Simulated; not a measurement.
# Rock-salt KCl, displaced supercell (64 atoms) in motion, part 2 of 2

How do the atoms of rock-salt KCl, displaced supercell (64 atoms) move, and what local order do they keep?

Kohn-Sham DFT, PBE, PAW (set soft_2), plane waves.

The cell: 32 K and 32 Cl. Only the Γ point is sampled, in a cell whose shortest periodic width is 13 Å.

So far. Step 3 (Dynamics at 400 K): Over the second half of 500 fs the temperature averages 410 K with swings of 65 K r.m.s. The conserved energy stays within 0.031 meV/atom, peak to peak. From first frame to last Cl has the largest mean square displacement, 0.12 Å² at the end; the farthest move is 0.81 Å. Over this window the atoms only vibrate about their places. The run spans 0.50 ps, too short for its means to be equilibrium values.

### Step 4. Local order late in the run

The g(r) is a mean over the second half; what follows it is taken at the last frame.

Bonds before and after, by the cutoffs listed below:

| pair | bonds before | bonds after | mean before (Å) | mean after (Å) | spread before (Å) | spread after (Å) |
| --- | --- | --- | --- | --- | --- | --- |
| Cl-K | 192 | 192 | 3.150 | 3.163 | 0.094 | 0.199 |

Density 1.99 g/cm³, 31.14 Å³ an atom.

Mean of 14 frames. Pair distribution functions g(r), in bins of 0.1 Å:

| r (Å) | total | Cl-Cl | Cl-K | K-K |
| --- | --- | --- | --- | --- |
| 2.55 | 0.00 | 0.00 | 0.00 | 0.00 |
| 2.65 | 0.02 | 0.00 | 0.05 | 0.00 |
| 2.75 | 0.20 | 0.00 | 0.39 | 0.00 |
| 2.85 | 0.72 | 0.00 | 1.44 | 0.00 |
| 2.95 | 2.19 | 0.00 | 4.38 | 0.00 |
| 3.05 | 3.33 | 0.00 | 6.66 | 0.00 |
| 3.15 | 3.26 | 0.00 | 6.51 | 0.00 |
| 3.25 | 2.74 | 0.00 | 5.47 | 0.00 |
| 3.35 | 1.46 | 0.00 | 2.93 | 0.00 |
| 3.45 | 0.64 | 0.00 | 1.28 | 0.00 |
| 3.55 | 0.26 | 0.00 | 0.53 | 0.00 |
| 3.65 | 0.16 | 0.00 | 0.30 | 0.03 |
| 3.75 | 0.04 | 0.00 | 0.08 | 0.02 |
| 3.85 | 0.11 | 0.30 | 0.01 | 0.10 |
| 3.95 | 0.25 | 0.52 | 0.00 | 0.49 |
| 4.05 | 0.67 | 1.34 | 0.00 | 1.35 |
| 4.15 | 1.17 | 2.54 | 0.00 | 2.14 |
| 4.25 | 1.87 | 3.52 | 0.00 | 3.95 |
| 4.35 | 2.34 | 4.94 | 0.00 | 4.41 |
| 4.45 | 2.66 | 5.07 | 0.00 | 5.58 |
| 4.55 | 2.42 | 4.65 | 0.00 | 5.03 |
| 4.65 | 1.75 | 3.48 | 0.02 | 3.49 |
| 4.75 | 1.04 | 1.95 | 0.04 | 2.12 |
| 4.85 | 0.55 | 1.09 | 0.12 | 0.87 |
| 4.95 | 0.36 | 0.48 | 0.32 | 0.32 |
| 5.05 | 0.37 | 0.16 | 0.59 | 0.13 |
| 5.15 | 0.57 | 0.06 | 1.10 | 0.05 |
| 5.25 | 0.77 | 0.02 | 1.51 | 0.02 |
| 5.35 | 1.05 | 0.00 | 2.10 | 0.00 |
| 5.45 | 1.10 | 0.00 | 2.19 | 0.00 |
| 5.55 | 1.03 | 0.00 | 2.06 | 0.00 |
| 5.65 | 0.78 | 0.02 | 1.54 | 0.01 |
| 5.75 | 0.47 | 0.05 | 0.90 | 0.02 |
| 5.85 | 0.28 | 0.18 | 0.43 | 0.08 |
| 5.95 | 0.33 | 0.34 | 0.29 | 0.39 |
| 6.05 | 0.39 | 0.58 | 0.13 | 0.74 |
| 6.15 | 0.60 | 1.08 | 0.03 | 1.26 |
| 6.25 | 0.78 | 1.67 | 0.02 | 1.42 |
| 6.35 | 0.79 | 1.65 | 0.04 | 1.41 |
| 6.45 | 0.58 | 0.95 | 0.12 | 1.12 |
| 6.55 | 0.50 | 0.52 | 0.41 | 0.65 |
| 6.65 | 0.70 | 0.27 | 1.11 | 0.32 |
| 6.75 | 1.09 | 0.16 | 2.06 | 0.06 |
| 6.85 | 1.58 | 0.06 | 3.11 | 0.03 |

Bonds by pair of elements; cutoffs follow the first minimum of g(r), held within bounds set by covalent radii, and pairs that aren't listed don't count as bonded:

| pair A-B | cutoff (Å) | bonds | mean length (Å) | spread (Å) | shortest (Å) | B about A | A about B |
| --- | --- | --- | --- | --- | --- | --- | --- |
| Cl-K | 4.06 | 192 | 3.16 | 0.199 | 2.76 | 6 | 6 |

How many atoms have how many bonded neighbours:

| element | mean | 6 |
| --- | --- | --- |
| Cl | 6 | 32 |
| K | 6 | 32 |

Bond angles, per cent of each kind in bins of 5°:

| angle (°) | K-Cl-K | Cl-K-Cl |
| --- | --- | --- |
| 70–75 | 0.2 | 0.4 |
| 75–80 | 2.3 | 2.9 |
| 80–85 | 14.2 | 12.9 |
| 85–90 | 24.8 | 25.8 |
| 90–95 | 22.9 | 22.7 |
| 95–100 | 11.7 | 11.0 |
| 100–105 | 3.1 | 3.3 |
| 105–110 | 0.8 | 0.8 |
| 110–115 | 0.0 | 0.0 |
| 115–120 | 0.0 | 0.0 |
| 120–125 | 0.0 | 0.0 |
| 125–130 | 0.0 | 0.0 |
| 130–135 | 0.0 | 0.0 |
| 135–140 | 0.0 | 0.0 |
| 140–145 | 0.0 | 0.0 |
| 145–150 | 0.0 | 0.0 |
| 150–155 | 0.0 | 0.0 |
| 155–160 | 0.6 | 0.4 |
| 160–165 | 1.7 | 2.1 |
| 165–170 | 6.2 | 5.6 |
| 170–175 | 7.7 | 7.5 |
| 175–180 | 3.8 | 4.4 |

Bond angles (no mean is given where the spread exceeds 20°):

| angle | count | mean (°) | spread (°) |
| --- | --- | --- | --- |
| K-Cl-K | 480 | - | - |
| Cl-K-Cl | 480 | - | - |

First main peaks of g(r), for some of the pairs, lie near 4.42 Å (Cl-Cl), 3.12 Å (Cl-K) and 4.43 Å (K-K). With the cutoffs above, all Cl atoms have 6 and all K atoms have 6 bonded neighbours.

### Step 5. Single point at the last frame

The last frame is solved once more, with the analyses that the dynamics left out.

Input file input.yaml:

```yaml
crystal:
  lattice:
    - [12.586, 0.18879, 0.0]
    - [0.18879, 12.586, 0.0]
    - [0.0, 0.0, 12.586]
  atoms:
    - { symbol: K, position: [0.99897, 0.9992, 0.00116] }
    - { symbol: Cl, position: [0.25201, 0.00173, 0.99717] }
    - { symbol: K, position: [0.99789, 0.26102, 0.24985] }
    - { symbol: Cl, position: [0.24551, 0.26487, 0.24977] }
    [... 54 atom lines left out ...]
    - { symbol: K, position: [0.50821, 0.73342, 0.75957] }
    - { symbol: Cl, position: [0.75019, 0.77314, 0.73967] }
    - { symbol: K, position: [0.75865, 0.5018, 0.75074] }
    - { symbol: Cl, position: [0.47848, 0.50053, 0.7636] }
    - { symbol: K, position: [0.77594, 0.77276, 0.48942] }
    - { symbol: Cl, position: [0.51419, 0.75678, 0.51997] }
kpoints:
  mp_grid: { grid: [1, 1, 1] }
hamiltonian:
  xc: pbe
scf:
  occupations: { method: fixed }
output:
  forces: true
  stress: true
  populations: true
  dos:
    method: { smearing: { sigma: 0.1 } }
    de: 0.1
    projected: { site_lists: { Cl: [Cl], K: [K] } }
  eigenvalues: true
  write_density: true
  write_potential: true
  volumetric_format: npy
  elf: true
```

Launch:

```bash
$ dft run input.yaml --threads 4 --pin off --max-ram 8192MiB --backend cpu --events-out ev --progress --plain --runs-dir out
```

Numbers of over 12 decimals in the logs are rounded to 6 here.

What it wrote:

```text
[...]
Crystal: 64 atoms, lattice volume = 1993.267 Å³
Basis set: ecut = 420 eV, 38881 PW (Γ), exchange–correlation on 180×180×180 points (8 copies of the dense FFT grid, shifted against one another)
Bands: 320, of which v1, the nominal top of the filled ones, is band 256 counted from 1 (255 counted from 0)
Symmetry: 1 space group operations
[...]
k-points: 1
[...]
SCF iter   1: F=—  HF=-83874.971722 eV  |F-HF|=—  |Δ(HF+E_count)|=         —  Δρ=3.77e-4  dr2=7.60e-3  ethr=1.77e-3  ⟨swp⟩=5.0  Hψ=1007  notcnv=0  defer=59
[...]
SCF iter   7: F=-83874.923712 eV  HF=-83874.923712 eV  |F-HF|=6.37e-9  |Δ(HF+E_count)|=   5.76e-8  Δρ=1.33e-6  dr2=2.71e-8  ethr=1.95e-11  ⟨swp⟩=23.0  Hψ=2815  notcnv=0
SCF 1 converged in 7 iterations: F = -83874.923712 eV  dr2 = 2.71e-8
[...]
SCF converged after 7 iterations
Free energy (F): -83874.923712 eV
[...]
Internal energy: -83874.923712 eV  (E = F + TS)
E sigma→0 (E₀):  -83874.923712 eV
Fermi energy:    1.424222 eV
[...]
--- Forces (eV/Å), atoms counted from 1 ---
  atom   1  K      0.00144248    -0.13808565     0.14600116
  atom   2  Cl    -0.20577159     0.06213339    -0.14160881
  atom   3  K      0.34644471    -0.41713525     0.15580302
  atom   4  Cl     0.24314502    -0.17936588    -0.00550972
  atom   5  K      0.13428893     0.29766051     0.01702226
  atom   6  Cl    -0.53733071    -0.07659352    -0.08964300
  atom   7  K      0.10135698     0.10497477     0.26585081
  atom   8  Cl     0.03260502    -0.14332102    -0.33735657
  atom   9  K     -0.24912822     0.15673224    -0.56126779
  atom  10  Cl     0.30243264     0.18036101     0.36741918
  atom  11  K      0.26862826    -0.18736113     0.18919488
  atom  12  Cl    -0.22816119    -0.11244280     0.19243715
  atom  13  K      0.56946660    -0.07041433     0.04771809
  atom  14  Cl    -0.51783981     0.34951412     0.42781271
[...]
atom  63  K     -0.42590050    -0.52574440     0.10718419
  atom  64  Cl    -0.03813389    -0.23419117    -0.23465238
  max |Σ_I F_I| component: 1.61e-5 eV/Å
--- Stress (GPa, compression-positive) ---
        1.540528      -0.120159      -0.029581
       -0.120159       1.528783       0.091316
       -0.029581       0.091316       1.560053
  P = ⅓ Tr σ = 1.5431 GPa (15.431 kbar)
--- Band table (eV) ---
[...]
--- Löwdin populations: 64 sites ---
  site symbol       q [e]
     0      K      8.2201
     1     Cl      7.7181
     2      K      8.2270
[...]
63     Cl      7.7190
  spilling = 0.003671 (of n_electrons = 512.000000)
```

Elapsed: 20 s, on 4 threads of Arm Neoverse V2, shared host; peak memory 2 GiB.

Numbers from this run:

```yaml
free_energy: -83874.9237 eV
free_energy_per_atom: -1310.5457 eV/atom
scf_cycles: 7
pressure: 1.543 GPa
r_m_s_force_component: 0.305 eV/Å
longest_force: 1.038 eV/Å
fermi_energy: 1.424 eV
spacing_of_highest_filled_and_lowest_empty_level: 4.513 eV
spilling_of_the_projection: 0.003671
```

Length of the force by element:

| element | coordination | atoms | mean length of the force (eV/Å) | spread | least | most |
| --- | --- | --- | --- | --- | --- | --- |
| Cl | all | 32 | 0.51 | 0.243 | 0.112 | 1.04 |
| K | all | 32 | 0.452 | 0.188 | 0.141 | 0.734 |

Löwdin charges by element (they lack the spilled electrons, 0.029 e an atom on average):

| element | coordination | atoms | mean charge (e) | spread | least | most |
| --- | --- | --- | --- | --- | --- | --- |
| Cl | all | 32 | -0.718 | 0.0018 | -0.723 | -0.716 |
| K | all | 32 | 0.777 | 0.0047 | 0.770 | 0.794 |

Density of states as counts of states in windows of 1 eV (from the Fermi level), total and the larger projections:

| from (eV) | to (eV) | total | Cl p |
| --- | --- | --- | --- |
| -10 | -2 | 0.0 | 0.0 |
| -2 | -1 | 84.5 | 79.6 |
| -1 | 0 | 105.1 | 102.7 |
| 0 | 1 | 2.4 | 2.3 |
| 1 | 4 | 0.0 | 0.0 |
| 4 | 5 | 2.0 | 0.0 |

With fixed occupations the program's Fermi level is the highest filled level; weight inside the gap is the broadening of levels at its edges.

Between -26 and -10 eV lie 256 more states.

The stored curve holds about 448 of the 512 electrons; the rest, give or take the few that broadening carries across the Fermi level, lie in deeper levels below its range.

The levels nearest the highest filled one (over half full), pooled over k-points and spins:

| level less the highest filled one (eV) | occupation |
| --- | --- |
| -0.347 | 2 |
| -0.339 | 2 |
| -0.302 | 2 |
| -0.0997 | 2 |
| -0.0731 | 2 |
| 0 | 2 |
| 4.51 | 0 |
| 5.62 | 0 |
| 5.81 | 0 |
| 5.82 | 0 |
| 5.87 | 0 |
| 5.93 | 0 |

Valence density in the ac plane at fractional y = 0.495, with atoms of K and Cl within 0.2 Å of it. It is the smooth field of the valence electrons, not physical close to the nuclei.

Ten even steps from '0' (0.0 e/Å³) to '9' (4.1 e/Å³), each cell a mean:
```
87300013332100025641001331320000015
21000001110000000000000233310000001
00000000000000000000000001000000000
00000000000000001100000000000000000
21000001210000123321000002431000012
33100026873000142231000027995100133
33100027984000123321000015874000133
21000002331000001100000001210000012
00000000000000000000000000000000000
00000000000000000000000000000000000
32000001221000014430000012210000012
97200013343100159972000133231000048
96200013332100037851000133331000048
31000001110000001110000012210000012
00000000000000000000000000000000000
00000000000000000000000000000000000
32000001110000013321000024310000013
23200026862000133232000279840000132
33100038983000123331000268730000133
21000013431000001110000012100000011
00000000000000000000000000000000000
00000000000000000000000000000000000
43100012331000025641000011100000002
98410023123100049972000233310000026
```
Columns run along a (12.6 Å), rows up along c (12.6 Å). Atoms in or near the plane, at fractional coordinates: K at (0.02, 0.00), Cl at (0.24, 0.00), K at (0.23, 0.23), Cl at (0.99, 0.25), K at (0.00, 0.49), K at (0.24, 0.74), Cl at (0.99, 0.75), K at (0.49, 0.01), Cl at (0.72, 0.98), K at (0.73, 0.25), Cl at (0.48, 0.25), K at (0.48, 0.50), Cl at (0.74, 0.50), K at (0.76, 0.75) and more.

Electrostatic potential energy in the ac plane at fractional y = 0.495, with atoms of K and Cl within 0.2 Å of it. With pseudopotentials it is smooth inside the atoms' cores, unlike the true potential.

Ten even steps from '0' (-46 eV) to '9' (7 eV), each cell a mean:
```
11489973015999863247998400069999973
66899998779999998889999742589999987
99999999999999999999999999999999999
99999999999999998899999999889999999
57999987668999952258999986446899975
02799862014899820027999961003799830
03899862004899952258999973114899840
78999986457999998899999997678999987
99999999999999999999999999999999999
99999999999999998899999999999999999
56899997568999864358999985579999975
01689973005899730016899830027999840
02689984115999841137999840037999841
56899998789999987788999986689999976
99999999999999999999999999999999999
99999999999999999999999998999999999
46999987678999974468999854478999974
02799862126899830017998510048999830
03799841015899951138998620148999840
78999975457999998889999876789999987
99999999899999999999999999999999999
89999999999999998889999999999999999
45789985347999863247999988999999986
00379961003899830015899621379999862
```
Columns run along a (12.6 Å; values clipped at the 3rd and 97th percentile), rows up along c (12.6 Å). Atoms in or near the plane, at fractional coordinates: K at (0.02, 0.00), Cl at (0.24, 0.00), K at (0.23, 0.23), Cl at (0.99, 0.25), K at (0.00, 0.49), K at (0.24, 0.74), Cl at (0.99, 0.75), K at (0.49, 0.01), Cl at (0.72, 0.98), K at (0.73, 0.25), Cl at (0.48, 0.25), K at (0.48, 0.50), Cl at (0.74, 0.50), K at (0.76, 0.75) and more.

Mean Löwdin charges: Cl -0.72, K +0.78 e (they miss 0.37 % of the electrons, so they add up to more than the cell's charge).

The surroundings of Cl20, which bears the longest force, nearest first, numbered as they follow in the input and with coordinates relative to it.

| atom | x | y | z | distance (Å) | bonds | Löwdin charge (e) | Fx | Fy | Fz (eV/Å) |
| --- | --- | --- | --- | --- | --- | --- | --- | --- | --- |
| Cl20 | 0.00 | 0.00 | 0.00 | 0.00 | 6 | -0.72 | -0.95 | -0.28 | -0.32 |
| K51 | 2.79 | -0.14 | 0.00 | 2.80 | 6 | 0.77 | 0.29 | 0.03 | 0.11 |
| K5 | -0.39 | 2.92 | -0.16 | 2.95 | 6 | 0.77 | 0.13 | 0.30 | 0.02 |
| K31 | -0.45 | 0.35 | 3.01 | 3.07 | 6 | 0.77 | 0.33 | -0.62 | -0.18 |
| K21 | -0.81 | -3.16 | -0.27 | 3.28 | 6 | 0.77 | 0.22 | 0.17 | 0.53 |
| K23 | -0.39 | 0.08 | -3.54 | 3.56 | 6 | 0.78 | -0.04 | -0.24 | 0.24 |
| K19 | -3.64 | -0.16 | 0.03 | 3.64 | 6 | 0.78 | 0.04 | 0.06 | -0.28 |
| Cl38 | 2.64 | 2.73 | 0.48 | 3.83 | 6 | -0.72 | 0.04 | 0.69 | -0.70 |
| Cl54 | 2.32 | -3.07 | 0.00 | 3.85 | 6 | -0.72 | 0.11 | -0.51 | 0.09 |
| Cl10 | -0.73 | 3.19 | 2.83 | 4.32 | 6 | -0.72 | 0.30 | 0.18 | 0.37 |
| Cl64 | 2.76 | 0.04 | 3.34 | 4.33 | 6 | -0.72 | -0.04 | -0.23 | -0.23 |
| Cl56 | 2.83 | -0.06 | -3.29 | 4.34 | 6 | -0.72 | -0.37 | 0.03 | 0.30 |
| Cl26 | -0.70 | -2.98 | 3.07 | 4.34 | 6 | -0.72 | -0.06 | -0.17 | -0.14 |

The column of bonds counts only the pairs Cl-K within 4.06 Å; other neighbours, such as metal atoms beside each other in a compound, aren't counted, and periodic images can show an atom twice.

### Step 6. What came out

```
mean temperature, second half                                : 410 K
temperature swing, second half                               : 65.26 K
slope of the conserved energy against time, by least squares : 0.0359 meV/atom/ps
free energy per atom                                         : -1310.5457 eV/atom
density                                                      : 1.987 g/cm³
pressure                                                     : 1.543 GPa
r.m.s. force component                                       : 0.305 eV/Å
gap (highest filled to lowest empty level)             : 4.513 eV
wall time of the 3 DFT runs                                  : 28 min
```

Over the second half of 500 fs the temperature averages 410 K with swings of 65 K r.m.s. The conserved energy stays within 0.031 meV/atom, peak to peak. The run spans 0.50 ps, too short for its means to be equilibrium values. With the cutoffs above, all Cl atoms have 6 and all K atoms have 6 bonded neighbours. Between filled and empty levels lie 4.51 eV at Γ alone; the mesh holds the band edges only if they fold onto it, so the gap at this level can be narrower or closed, while semilocal functionals tend to narrow gaps against experiment.

**Limits.** The pressure of 1.5 GPa is that of one thermal frame at a volume set beforehand, without the kinetic term.

[Logs are printed without paths, hosts, clocks, repeated set-up lines and the standing remarks that a program may print on its own settings, such as how far it seeks lower states.]

[Hosts, paths, dates, database ids (printed as entryN), source tags and the programs' standing remarks are cut or masked in the printed files.]
